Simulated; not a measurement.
# Rb: optical spectrum from first principles

What colour and refractive index does Rb have at this level of theory? The cell comes from an older database entry, whose edges can differ from later determinations, mostly by under a per cent.

Calculated with an electronic-structure code; DFT, PBE, plane-wave PAW, default files, scalar-relativistic, independent-particle optical response without local fields.

The database entry behind the starting cell lists a temperature near 78 K, so it need not match the best structure at ambient conditions.

## Step 1: The structure

It takes space group Im-3m (No. 229, cubic). The conventional cell has a = 5.605 Å, b = 5.605 Å, c = 5.605 Å, α = 90.00°, β = 90.00°, γ = 90.00°. Rb has 8 Rb at 4.85 Å nearest.

Structure file:

```cif
data_structure
_symmetry_space_group_name_H-M 'P 1'
_symmetry_Int_Tables_number 1
_cell_length_a 4.8541
_cell_length_b 4.8541
_cell_length_c 4.8541
_cell_angle_alpha 109.471
_cell_angle_beta 109.471
_cell_angle_gamma 109.471
_cell_volume 88.04
loop_
_atom_site_label
_atom_site_type_symbol
_atom_site_fract_x
_atom_site_fract_y
_atom_site_fract_z
_atom_site_occupancy
Rb1 Rb 0.00000 0.00000 0.00000 1
```

## Step 2: Ground state and bands

The self-consistent density comes first; it also tells whether there is a gap, which decides the occupations and the need for a Drude term.

This step: DFT, PBE, plane-wave PAW, default files, scalar-relativistic, ground state.

File input.yaml:

```yaml
crystal:
  lattice:
    - [-2.8025, 2.8025, 2.8025]
    - [2.8025, -2.8025, 2.8025]
    - [2.8025, 2.8025, -2.8025]
  atoms:
    - { symbol: Rb, position: [0.0, 0.0, 0.0] }
kpoints:
  mp_grid: { grid: [6, 6, 6] }
  band_path:
    path:
      - [[0.0, 0.0, 0.0], [0.5, -0.5, 0.5], [0.0, 0.0, 0.5], [0.0, 0.0, 0.0], [0.25, 0.25, 0.25], [0.5, -0.5, 0.5]]
      - [[0.25, 0.25, 0.25], [0.0, 0.0, 0.5]]
    npoints: 10
scf:
  occupations: { method: fermi_dirac, width: 0.05 }
  n_extra_bands: 6
hamiltonian:
  xc: pbe
  pseudopotentials: { kind: paw }
output:
  forces: true
  stress: true
  populations: true
  write_bands: true
  write_density: true
  write_potential: true
  elf: true
  volumetric_format: npy
```

Started as:

```console
> dft run input.yaml --threads 4 --pin off --max-ram 8192MiB --backend cpu --events-out ev --progress --plain --runs-dir out
```

Numbers of over 12 decimals in the logs are rounded to 6 here.

The program printed:

```text
scf.n_extra_bands = 6 over 5 filled bands (N_el = 9.0): the run solves 11 bands
Engine: dft, x86_64-unknown-linux-gnu
Pseudopotentials: kind: paw
Pseudopotential: Rb, paw, valence charge 9, recommended cutoff 420 eV (normal), Rb.paw
Functional definition: PBE
  parameter kappa = 0.804
  parameter beta = 0.066725
  exchange = pbe_x(kappa = kappa, mu = beta*pi^2/3)
  correlation = pbe_c(beta = beta)
Crystal: 1 atoms, lattice volume = 88.043 Å³
Basis set: ecut = 420 eV, 1721 PW (Γ), exchange–correlation on 72×72×72 points (8 copies of the dense FFT grid, shifted against one another)
Bands: 11, of which v1, the nominal top of the filled ones, is band 5 counted from 1 (4 counted from 0)
Symmetry: 48 space group operations
Space group: Im-3m (ITA 229), of the structure as read, at distance tolerance 4.4e-5 Å
k-points: 16 of 216
Non-local potential: Rb, projectors of the file, l = 0: 3, l = 1: 2, l = 2: 2
PAW form: soft (Blöchl's): semilocal exchange-correlation on the pseudo side does not see the compensation charge
PAW one-centre angular grid: Rb, 110 points (default); XC on 64 Gauss nodes
Initial density: superposition of atomic densities (neutral atoms: chi_scale 0, normalization atom), corrected by the library's trained network
Initial wavefunctions: pseudopotential atomic-orbital guess
Functional: x = pbe(κ = 0.804, μ = 0.219515), c = pbe(β = 0.066725)
SCF iter   1: F=—  HF=-3267.339496 eV  |F-HF|=—  |Δ(HF+E_count)|=         —  Δρ=1.05e-4  dr2=3.29e-6  ethr=1.77e-3  ⟨swp⟩=7.8  Hψ=1391  notcnv=0
preconditioner: auto → none  [insulator: Δε(μ)=0.229 eV  Ē_g=4.595 eV  σ=0.050 eV  W_gap=0.55  n_scr=12 (ndim 8)  ℏωp=4.0 eV  f_vac=0.000  D(μ)=2.23/eV (n_scr^D=12)  ε∞_Penn≈1.7]
SCF iter   2: F=—  HF=-3267.339666 eV  |F-HF|=—  |Δ(HF+E_count)|=   1.70e-4  Δρ=7.34e-5  dr2=2.38e-6  ethr=3.65e-8  ⟨swp⟩=4.2  Hψ=509  notcnv=0  defer=2
SCF iter   3: F=—  HF=-3267.339666 eV  |F-HF|=—  |Δ(HF+E_count)|=   3.36e-7  Δρ=1.85e-5  dr2=3.52e-7  ethr=2.65e-8  ⟨swp⟩=2.0  Hψ=234  notcnv=0  defer=2
iter 4 did not close the SCF: its close was put off for the readings that it lacked (scf_convergence_deferred on its scf_iter line)
SCF iter   4: F=-3267.339666 eV  HF=-3267.339666 eV  |F-HF|=3.41e-9  |Δ(HF+E_count)|=   2.91e-8  Δρ=8.45e-6  dr2=2.95e-8  ethr=3.92e-9  ⟨swp⟩=2.0  Hψ=216  notcnv=0  defer=2
iter 5 did not close the SCF: its close was put off for the readings that it lacked (scf_convergence_deferred on its scf_iter line)
SCF iter   5: F=-3267.339666 eV  HF=-3267.339666 eV  |F-HF|=4.50e-9  |Δ(HF+E_count)|=   1.19e-8  Δρ=4.53e-6  dr2=9.24e-9  ethr=3.27e-10  ⟨swp⟩=1.9  Hψ=180  notcnv=0  defer=2
SCF iter   6: F=-3267.339666 eV  HF=-3267.339666 eV  |F-HF|=6.82e-12  |Δ(HF+E_count)|=   3.20e-9  Δρ=2.37e-7  dr2=1.76e-11  ethr=1.03e-10  ⟨swp⟩=9.2  Hψ=1019  notcnv=0
SCF 1 converged in 6 iterations: F = -3267.339666 eV  dr2 = 1.76e-11
  greatest PAW one-centre occupation: 0.975 electrons in one spin orbital (limit 2), on the Rb atom at site 0 (counted from 0), in its partial waves of l = 0
NSCF: frozen V_eff on 62 k-points
SCF converged after 6 iterations
Free energy (F): -3267.339666 eV
Harris-Foulkes:  -3267.339666 eV  (|F-HF|=6.82e-12)
Internal energy: -3267.323880 eV  (E = F + TS)
E sigma→0 (E₀):  -3267.331773 eV
Entropy (-TS):   -0.015787 eV (-15.787 meV/atom)
Fermi energy:    2.097286 eV
--- Per-component energies (eV) ---
  E_band       = -117.537273
  E_kinetic    = 190.850781
  E_local      = -701.806906  (includes V_loc(G=0)·N_el)
  E_nonlocal   = 173.605237
  E_hartree    = 196.006098
  E_xc         = -129.302769
  E_vxc        = -135.221411  (∫ρ·V_xc dr)
  E_paw        = -2618.023564  (= ΣΔE_a)
  E_vpaw       = -36.977131  (= ΣTr[D̂ρ^β])
  E_aug_tail   = -0.000001  (compensation charges beyond the density's cutoff)
  E_ewald      = -378.652756
  E_smearing   = -0.015787  (= −TS)
  E_closure    = 0.000000  (closes the sum)
  Σ components = -3267.339666   (vs F -3267.339666, Δ=0.00e0)
--- Forces (eV/Å), atoms counted from 1 ---
  atom   1  Rb     0.00000000    -0.00000000    -0.00000000
  max |Σ_I F_I| component: 1.36e-31 eV/Å
--- Stress (GPa, compression-positive) ---
        0.122919       0.000000      -0.000000
       -0.000000       0.122919      -0.000000
        0.000000       0.000000       0.122919
  P = ⅓ Tr σ = 0.1229 GPa (1.229 kbar)
--- Band table (eV; the first three rows and the last of 16) ---
  k-point 0: bands = [... 1 lower, -10.8395, -10.8395, -10.8395, 0.0673, 5.7917, 5.7917, 5.7917, 6.7482, ... 2 higher]
  k-point 1: bands = [... 1 lower, -10.8669, -10.8485, -10.8395, 0.4002, 5.1938, 5.4019, 6.1030, 6.4802, ... 2 higher]
  k-point 2: bands = [... 1 lower, -10.9205, -10.8663, -10.8396, 1.3084, 3.9287, 4.8756, 6.6081, 6.7688, ... 2 higher]
  k-point 15: bands = [... 1 lower, -10.9161, -10.9161, -10.9161, 3.3185, 3.3185, 5.4172, 5.4172, 5.4172, ... 2 higher]
--- Löwdin populations: 1 site ---
  site symbol       q [e]
     0     Rb      8.9710
  spilling = 0.003224 (of n_electrons = 9.000000)
```

The job ended after 0.55 s (4 threads of Intel Xeon Platinum 8488C (Sapphire Rapids), shared host; peak memory 0.44 GiB; 1.6 s of CPU time).

In the SCF lines HF is the Harris–Foulkes energy and dr2 the Hartree energy of the density residual, in eV; the loop may stop once dr2 is under the threshold and the program's other checks hold. Hψ counts applications of the Hamiltonian.

Read-outs, printed or worked out from the files:

- free energy: -3267.3397 eV
- Fermi energy: 2.097 eV
- electrons: 9
- symmetry operations: 48
- pressure: 0.1229 GPa
- volume: 88.04 Å³
- gap on the path: 0 eV

There are states at the Fermi level within the smearing, so the occupations stay smeared and the carriers get a Drude term. The cell is left with a pressure of 0.1 GPa, as it stands unrelaxed at this level.

The electronic bands at the labelled points (eV, zero at the Fermi level; # counts the bands kept):

```
    point     #1    #2    #3    #4
        Γ  -2.03  3.69  3.69  3.69
  halfway  -0.63  2.31  3.07  3.07
        H   1.22  1.22  3.32  3.32
  halfway   0.91  0.95  2.69  2.93
        N   0.22  0.79  2.58  4.31
  halfway  -1.30  2.47  3.02  4.38
        Γ  -2.03  3.69  3.69  3.69
  halfway  -0.96  2.37  2.37  4.44
        P   1.29  1.29  1.29  2.67
  halfway   1.11  1.11  1.47  4.27
        H   1.22  1.22  3.32  3.32
jump to P   1.29  1.29  1.29  2.67
  halfway   0.61  0.90  2.00  3.74
        N   0.22  0.79  2.58  4.31
```

The electronic bands as a text plot (rows in eV, shown from -2.0 to 5.6 only):

```
    5.4 |        * *  *     ****              ****     **  ******
    5.1 |   **  *   **     **** *           **    **  *  **  **
    4.8 |***                   **    **   **        **
    4.5 | *   **         **  ********* *****        *           *
    4.1 |   **          *   *     *      *  *        *        **
    3.8 |***    *      *           ******    *     *  **
    3.5 | **         **    *       *** **         *     **   *
    3.2 |   *************         **     *    *          ** *
    2.9 |    *        *  **     ***            * *         *
    2.6 |              *** ***** *        *     *       *      **
    2.2 |     **                           *           *      *
    1.9 |       *                           **               *
    1.6 |        *              *             *      **     *
    1.3 |         ******       *               ******  *****
    1.0 |         *    ****   *                *   ****     ***
    0.7 |                 ****                               * **
    0.3 |        *         ***                *               ***
    0.0 |       *             *              *
   -0.3 |                      *
   -0.6 |     **                *           *
   -0.9 |                                  *
   -1.2 |    *                   *        *
   -1.6 |   *                     *      *
   -1.9 |***                       ******
         Γ           H       N        Γ         P        H|P    N
```

Valence density in the ac plane of the conventional cell at fractional y = 0.000, with atoms of Rb within 0.2 Å of it. It is the smooth field of the valence electrons, not physical close to the nuclei.

Ten even steps from '_' (0.0 e/Å³) to '@' (2.0 e/Å³), each cell a mean:
```
%%@@++..__________________--%%@@
@@**--____________________..++%%
--::..______________________..--
________________________________
________________________________
________________________________
________________________________
________________________________
________________________________
________________________________
________________________________
________________________________
....__________________________..
**==..____________________..--++
@@%%==..__________________::**@@
**@@**..__________________--@@%%
```

Electrostatic potential energy in the ac plane of the conventional cell at fractional y = 0.000, with atoms of Rb within 0.2 Å of it. With pseudopotentials it is smooth inside the atoms' cores, unlike the true potential.

Values in eV, 16 rows by 16 columns, each cell a mean:
```
-87 -76 -26  -5   1   3   4   4   4   4   3   2  -1 -12 -53 -86
-62 -37 -11  -2   1   3   4   4   4   4   3   2   0  -6 -22 -53
-14  -9  -3   0   2   3   4   4   4   4   4   3   1  -1  -6 -12
 -2  -1   1   2   3   4   4   4   4   4   4   3   3   1   0  -1
  2   2   3   3   4   4   4   4   4   4   4   4   3   3   2   2
  3   3   4   4   4   4   4   4   4   4   4   4   4   4   3   3
  4   4   4   4   4   4   4   4   4   4   4   4   4   4   4   4
  4   4   4   4   4   4   4   4   4   4   4   4   4   4   4   4
  4   4   4   4   4   4   4   4   4   4   4   4   4   4   4   4
  4   4   4   4   4   4   4   4   4   4   4   4   4   4   4   4
  3   3   3   4   4   4   4   4   4   4   4   4   4   3   3   3
  1   1   2   3   3   4   4   4   4   4   4   4   3   2   1   1
 -5  -3  -1   1   3   4   4   4   4   4   4   3   2   0  -2  -5
-30 -18  -6  -1   2   3   4   4   4   4   4   3   1  -3 -11 -26
-82 -58 -18  -3   1   3   4   4   4   4   3   2  -1  -9 -37 -76
-87 -82 -30  -5   1   3   4   4   4   4   3   2  -2 -14 -62 -87
```

(Continued in part 2 of 2.)

[Logs are printed without paths, hosts, clocks, repeated set-up lines and the standing remarks that a program may print on its own settings, such as how far it seeks lower states.]

[Hosts, paths, dates, database ids (printed as entryN), source tags and the programs' standing remarks are cut or masked in the printed files.]
